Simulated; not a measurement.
# Metal on semiconductor: SiC/Be2C/Cd, part 4 of 6

Is SiC/Be2C/Cd a contact for electrons or for holes? The semiconductor is SiC zinc blende(111), undoped, with its far face capped by hydrogen, and the metal is Cd hcp(0001), with Be2C fluorite(111) between them (whole trilayers). After relaxation the nearest pair at the metal is Cd–Be at 3.55 Å, at a slant, too long for a bond. The common net has a side of 3.097 Å, which strains the semiconductor by +0.0 %, the layer between by +1.1 % and the metal by +2.2 %, against typed lattice constants near PBE's. The first steps treat the bulk crystals alone.

PBE DFT, plane waves, PAW files (the session's first sound run).

So far. Step 4 (Relaxation): The largest force component on a free atom ends at 0.0035 eV/Å. At one or more of this run's solves the program warned of density in the dipole ramp over its bound, where dipole, forces and levels can be off.

### 5. T(E) from the semiconductor into the metal, atomic planes in the barrier 6, gap between the electrodes 8.99 Å

This step: PBE DFT, plane waves, PAW files; ballistic transmission by layer matching between semi-infinite leads.

System of this step: SiC/Be2C/Cd. The cell holds 33 atoms: 9 C, 7 Si, 4 Be, 12 Cd and 1 H. Its edges and angles: a = 3.097 Å, b = 3.097 Å, c = 71.131 Å, α = 90.0°, β = 90.0°, γ = 120.0°. Regions: left electrode, 14 atoms (7 C and 7 Si); barrier, 6 atoms (4 Be and 2 C); right electrode, 12 atoms (12 Cd). Vacuum lies along c.

The semiconductor is one lead and the metal the other. The lead's open channels mark its band edges against the Fermi level.

input.yaml

```yaml
crystal:
  lattice:
    - [3.097, 0.0, 0.0]
    - [-1.5485, 2.6820806755, 0.0]
    - [0.0, 0.0, 71.1311601046]
  atoms:
    - { symbol: C, position: [0.66666667, 0.33333333, 0.1138741444] }
    - { symbol: Si, position: [0.0, 0.0, 0.1227606765] }
    - { symbol: C, position: [0.0, 0.0, 0.1494235777] }
    - { symbol: Si, position: [0.33333333, 0.66666667, 0.1583101098] }
    - { symbol: C, position: [0.33333333, 0.66666667, 0.184973011] }
    - { symbol: Si, position: [0.66666667, 0.33333333, 0.1938595431] }
    - { symbol: C, position: [0.66666667, 0.33333333, 0.2205224443] }
    - { symbol: Si, position: [0.0, 0.0, 0.2294089764] }
    - { symbol: C, position: [0.0, 0.0, 0.2560718776] }
    - { symbol: Si, position: [0.33333333, 0.66666667, 0.2649584097] }
    - { symbol: C, position: [0.33333333, 0.66666667, 0.2916213109] }
    - { symbol: Si, position: [0.66666667, 0.33333333, 0.3005078429] }
    - { symbol: C, position: [0.66666667, 0.33333333, 0.327299781] }
    - { symbol: Si, position: [0.0, 0.0, 0.3359032985] }
    - { symbol: Be, position: [0.33333333, 0.66666667, 0.3689880752] }
    - { symbol: C, position: [0.66666667, 0.33333333, 0.3768727636] }
    - { symbol: Be, position: [0.0, 0.0, 0.3851327806] }
    - { symbol: Be, position: [0.66666667, 0.33333333, 0.4035815751] }
    - { symbol: C, position: [0.0, 0.0, 0.4121467814] }
    - { symbol: Be, position: [0.33333333, 0.66666667, 0.4192443162] }
    - { symbol: Cd, position: [0.66666667, 0.33333333, 0.4622800905] }
    - { symbol: Cd, position: [0.0, 0.0, 0.5015403481] }
    - { symbol: Cd, position: [0.66666667, 0.33333333, 0.5383478041] }
    - { symbol: Cd, position: [0.0, 0.0, 0.5787080754] }
    - { symbol: Cd, position: [0.66666667, 0.33333333, 0.6190683467] }
    - { symbol: Cd, position: [0.0, 0.0, 0.6594286179] }
    - { symbol: Cd, position: [0.66666667, 0.33333333, 0.6997888892] }
    - { symbol: Cd, position: [0.0, 0.0, 0.7401491605] }
    - { symbol: Cd, position: [0.66666667, 0.33333333, 0.7805094317] }
    - { symbol: Cd, position: [0.0, 0.0, 0.820869703] }
    - { symbol: Cd, position: [0.66666667, 0.33333333, 0.8612299743] }
    - { symbol: Cd, position: [0.0, 0.0, 0.9015902455] }
    - { symbol: H, position: [0.66666667, 0.33333333, 0.0984097545] }
kpoints:
  mp_grid: { grid: [12, 12, 1] }
scf:
  occupations: { method: fermi_dirac, width: 0.1 }
  max_iter: 150
hamiltonian:
  xc: pbe
efield:
  axis: 3
  dipole_correction: true
output:
  transmission:
    kmesh: [18, 18]
    e_range: [-2.5, 2.5]
    de: 0.05
    leads: [[5, 7], [26, 28]]
  dos: { projected: true, e_range: [-6, 5], de: 0.05 }
  write_potential: true
  write_density: true
  volumetric_format: npy
  elf: true
```

On the command line:

```console
dft run input.yaml --threads 4 --pin off --max-ram 16384MiB --backend cpu --events-out ev --progress --plain --runs-dir out
```

Numbers of over 12 decimals in the logs are rounded to 6 here.

The log of the run:

```text
[...]
Crystal: 33 atoms, lattice volume = 590.844 Å³
Basis set: ecut = 420 eV, 11469 PW (Γ)
Bands: 190, of which v1, the nominal top of the filled ones, is band 157 counted from 1 (156 counted from 0)
Symmetry: 6 space group operations
[...]
k-points: 19 of 144 (time reversal used)
[...]
SCF iter   1: F=—  HF=-106151.005134 eV  |F-HF|=—  |Δ(HF+E_count)|=         —  Δρ=3.50e-3  dr2=3.37e0  ethr=1.77e-3  p=-0.068 e·Å  D=-2.07e-2 V/Å  ΔV_dip=1.47 eV  dr2_dipole=6.85e-1  V_vac-E_F(+/−)=3.53/2.09 eV  ⟨swp⟩=7.2  Hψ=15174  notcnv=0  defer=181
[...]
SCF iter  13: F=-106150.931628 eV  HF=-106150.931628 eV  |F-HF|=1.23e-7  |Δ(HF+E_count)|=   7.52e-9  Δρ=1.77e-6  dr2=9.95e-8  ethr=3.19e-11  p=-0.026 e·Å  D=-7.84e-3 V/Å  ΔV_dip=0.56 eV  dr2_dipole=3.57e-8  V_vac-E_F(+/−)=3.77/3.25 eV  ⟨swp⟩=15.9  Hψ=13925  notcnv=0
[...]
SCF 1 converged in 13 iterations: F = -106150.931628 eV  dr2 = 9.95e-8
[...]
transmission: 208 of 2072 steps passed
transmission: 416 of 2072 steps passed
[...]
transmission: 2072 of 2072 steps passed
WARN: The output density's exchange-correlation potential varies sharply where the density is thin. Do not read a vacuum level from v_tot or v_xc, or from such a field of the output density. On a cell that repeats whose density bears no net charge and no dipole along the vacuum's axis use v_es (v_loc + v_h of the components); under efield.dipole_correction with no amplitude use v_es + v_field, which holds any externa [...]
SCF converged after 13 iterations
Free energy (F): -106150.931628 eV
[...]
Internal energy: -106150.738355 eV  (E = F + TS)
E sigma→0 (E₀):  -106150.834991 eV
Entropy (-TS):   -0.193272 eV (-5.857 meV/atom)
Fermi energy:    8.799928 eV
Dipole field:    D = -0.007695 V/Å  (p = -0.025125 e·Å, saw-weighted, corrected)
Work function:   Φ+ = 3.7590 eV (in doubt: plateau slope 2.9e-1 eV/Å)   Φ− = 3.2511 eV
[...]
--- Band table (eV; the first three rows and the last of 19) ---
  k-point 0: bands = [... 153 lower, 7.8286, 7.8870, 7.8870, 8.3075, 8.7408, 8.7408, 9.2367, 9.8541, ... 29 higher]
  k-point 1: bands = [... 153 lower, 7.6389, 7.6739, 7.8134, 8.2313, 8.4713, 8.5571, 9.3753, 9.9070, ... 29 higher]
  k-point 2: bands = [... 153 lower, 7.3989, 7.4952, 7.5955, 8.0547, 8.1252, 8.9394, 9.6657, 10.0619, ... 29 higher]
  k-point 18: bands = [... 153 lower, 9.0909, 9.2139, 9.3298, 9.3347, 9.4018, 9.6576, 9.6848, 9.6895, ... 29 higher]
--- Transmission ---
  basis      : 73 plane waves across, 56 finite elements along
  points     : 37, standing for a mesh of 18 x 18
  energies   : 101 from -2.500000 to 2.500000 eV about the Fermi level, 0.050000 eV apart; the leads are filled to 0.000000 eV, and channels, transmission and decay are at 0.000000 eV
  crystal 0  : C1Si1, at the sites [5, 7], period 2.5287 Å, over 16.44 Å; its Hamiltonian steps by up to 16.8 meV
    offset         : up to 0.0000 Å between an atom of the period and one for which it stands
    channels       : 0.000000e0 a spin
    conductance    : none, the energies end too early or step too widely for 300 K: set another output.transmission.e_range or a lower de, or, where they end at an eighth of basis.ecutwfc, a higher one
    slowest decay  : 0.1636 /Å at (0.5000, 0.0000)
  crystal 1  : Cd2, at the sites [26, 28], period 5.7417 Å, over 28.71 Å; its Hamiltonian steps by up to 14.8 meV
[...]
channels       : 7.561728e-1 a spin
[...]
slowest decay  : 0.0274 /Å at (0.4444, 0.0000)
  junction   : crystal 0 to crystal 1, 16.95 to 48.34 Å
    transmission   : 0.000000e0 a spin
[...]
```

Wall time 6.2 min (4 threads of Arm Neoverse N1, shared host); peak memory 3.8 GiB; 24 min of CPU time.

In the SCF lines HF is the Harris–Foulkes energy and dr2 the Hartree energy of the density residual, in eV; the loop may stop once dr2 is under the threshold and the program's other checks hold. Hψ counts applications of the Hamiltonian.

Numbers from this step:

- free energy: -106150.9316 eV
- Fermi energy: 8.800 eV
- level to which the leads are filled: 0 eV from the Fermi level
- transmission at the Fermi level (a spin, zone mean): 0
- channels of the lower lead: 0
- channels of the upper lead: 0.7562
- potential step in the lower lead: 16.8 meV
- potential step in the upper lead: 14.8 meV

One spin. Transmission, zone mean against energy, zero at the Fermi level:

| energy (eV) | transmission, zone mean |
| --- | --- |
| -2.50 | 0.121 |
| -2.45 | 0.164 |
| -2.35 | 0.106 |
| -2.25 | 0.121 |
| -2.15 | 0.137 |
| -2.10 | 0.104 |
| -1.95 | 0.0918 |
| -1.90 | 0.129 |
| -1.80 | 0.108 |
| -1.70 | 0.105 |
| -1.55 | 0.0877 |
| -1.40 | 0.0641 |
| -1.30 | 0.0591 |
| -1.15 | 0.0428 |
| -1.00 | 0.00305 |
| -0.90 | 0 |
| -0.75 | 0 |
| -0.60 | 0 |
| -0.45 | 0 |
| -0.35 | 0 |
| -0.20 | 0 |
| -0.05 | 0 |
| 0.00 | 0 |
| 0.05 | 0 |
| 0.20 | 0 |
| 0.35 | 0 |
| 0.45 | 1.2e-4 |
| 0.60 | 9.2e-4 |
| 0.75 | 0.00232 |
| 0.90 | 0.00324 |
| 1.00 | 0.00361 |
| 1.15 | 0.00645 |
| 1.30 | 0.0103 |
| 1.40 | 0.0149 |
| 1.55 | 0.0197 |
| 1.70 | 0.0297 |
| 1.80 | 0.0323 |
| 1.95 | 0.0412 |
| 2.10 | 0.0470 |
| 2.25 | 0.0558 |
| 2.35 | 0.0665 |
| 2.45 | 0.0772 |
| 2.50 | 0.0709 |

One spin. Open channels, zone mean against energy, zero at the Fermi level:

| energy (eV) | lower lead | upper lead |
| --- | --- | --- |
| -2.400 | 1.41 | 0.781 |
| -2.200 | 1.32 | 0.744 |
| -2.000 | 1.05 | 0.790 |
| -1.800 | 0.75 | 0.781 |
| -1.600 | 0.583 | 0.799 |
| -1.400 | 0.398 | 0.762 |
| -1.200 | 0.213 | 0.818 |
| -1.000 | 0.0648 | 0.762 |
| -0.800 | 0 | 0.781 |
| -0.600 | 0 | 0.762 |
| -0.400 | 0 | 0.688 |
| -0.200 | 0 | 0.664 |
| 0.000 | 0 | 0.756 |
| 0.200 | 0 | 0.904 |
| 0.400 | 0 | 0.910 |
| 0.600 | 0.0278 | 0.855 |
| 0.800 | 0.0648 | 1.11 |
| 1.000 | 0.120 | 1.06 |
| 1.200 | 0.176 | 1.13 |
| 1.400 | 0.213 | 1.17 |
| 1.600 | 0.306 | 1.13 |
| 1.800 | 0.343 | 1.30 |
| 2.000 | 0.398 | 1.23 |
| 2.200 | 0.528 | 1.29 |
| 2.400 | 0.602 | 1.35 |

Projected DOS an atom over height of the atomic layer and energy from the Fermi level. Layers: H C Si C Si C Si C Si C Si C Si C Si Be C Be Be C Be Cd Cd Cd Cd Cd Cd Cd Cd Cd Cd Cd Cd; projections on atoms miss part of the total, and the computed bands can run out at the top of the range; a column is the mean of 3 neighbouring layers, the last of those left over.

Ten even steps from '_' (0.000 states/eV) to '@' (0.643 states/eV), each cell a mean:
```
====++====__..________
==========__..________
--==++====____________
::::::::--____________
::::::::--____________
__......--____........
__........____........
________..____::::::::
________::____::::::::
________::____::::::::
________==............
________::::::::::::::
::::..::..====::::::::
--**==++::++++--------
==@@**%%======--------
++@@**@@++====------==
++@@##@@**++++========
++@@##@@##====--------
==%%**%%##====--------
++**++****--------==--
==++++****====::::--::
**++==++======::::::--
```
Columns: height of the atomic layer (Å) from 7.94 to 61.3 (not evenly spaced); rows upwards: energy from the Fermi level (eV) from -6 to 5.

Valence density in the ca plane at fractional y = 0.333, with atoms of C and Si and Be and Cd and H within 0.2 Å of it. It is the smooth field of the valence electrons, not physical close to the nuclei.

Ten steps, logarithmic in the rise over the least value, from '0' (0 e/Å³) to '9' (20 e/Å³), each cell a mean:
```
00111110012221122332100012333211122100000135
00000000011111234443100013444321111100000368
00000000011001334443100013444321011000001479
00000000012111234443100013443221111100000368
00111110112221112332100012332211122110000134
11223211112221001222110001221111122210000011
11233221122211001111110001111111223210000001
11222211112221011222110011221111122210000012
```
Columns run along c (16.0 Å, from fractional 0.24 to 0.46 of the cell), rows up along a (3.1 Å). Atoms in or near the plane, at fractional coordinates: Si at (0.30, 0.67), C at (0.33, 0.67), C at (0.38, 0.67), Be at (0.40, 0.67), Cd at (0.46, 0.67).

ELF in the ca plane at fractional y = 0.333, with atoms of C and Si and Be and Cd and H within 0.2 Å of it. It is the smooth field of the valence electrons, not physical close to the nuclei.

Ten even steps from '0' (0.00 × 1e-1) to '9' (9.95 × 1e-1), each cell a mean:
```
00000000000000136776688731134542125774356788
00000000000001479998646630001110013321488646
00000000000001589999404630000000012123598404
00000000000000379998657730001110014432488657
00000000000000035665688731235542135775346788
00000000000000000012466533468873245776212466
00000000000000000000234324578974345665200234
00000000000000000112467533467863245776212467
```
Columns run along c (16.0 Å, from fractional 0.01 to 0.23 of the cell), rows up along a (3.1 Å). Atoms in or near the plane, at fractional coordinates: C at (0.11, 0.67), Si at (0.19, 0.67), C at (0.22, 0.67), H at (0.10, 0.67).

Electrostatic potential energy in the ca plane at fractional y = 0.333, with atoms of C and Si and Be and Cd and H within 0.2 Å of it. With pseudopotentials it is smooth inside the atoms' cores, unlike the true potential.

Ten even steps from '0' (-45 eV) to '9' (12 eV), each cell a mean:
```
99999999999999999999987889999999999975568987
99999999999999999986741389999999999840027731
99999999999999999961410179999999999730016610
99999999999999999987741489999999999851037841
99999999999999999999998889999988999986678988
99999999999999999999998878999887899998899998
99999999999999999999998777899877899999999998
99999999999999999999998888999888899998899998
```
Columns run along c (16.0 Å, from fractional 0.00 to 0.22 of the cell; values clipped at the 3rd and 97th percentile), rows up along a (3.1 Å). Atoms in or near the plane, at fractional coordinates: C at (0.11, 0.67), Si at (0.19, 0.67), C at (0.22, 0.67), H at (0.10, 0.67).

The semiconductor's channels close between -1.00 and +0.45 eV. In the worse lead the potential repeats within 17 meV, which the program lets pass. At one or more of this run's solves the program warned of density in the dipole ramp over its bound, where dipole, forces and levels can be off.

(Part 4 of 6 ends here.)

[Logs are printed without paths, hosts, clocks, repeated set-up lines and the standing remarks that a program may print on its own settings, such as how far it seeks lower states.]

[Hosts, paths, dates, database ids (printed as entryN), source tags and the programs' standing remarks are cut or masked in the printed files.]
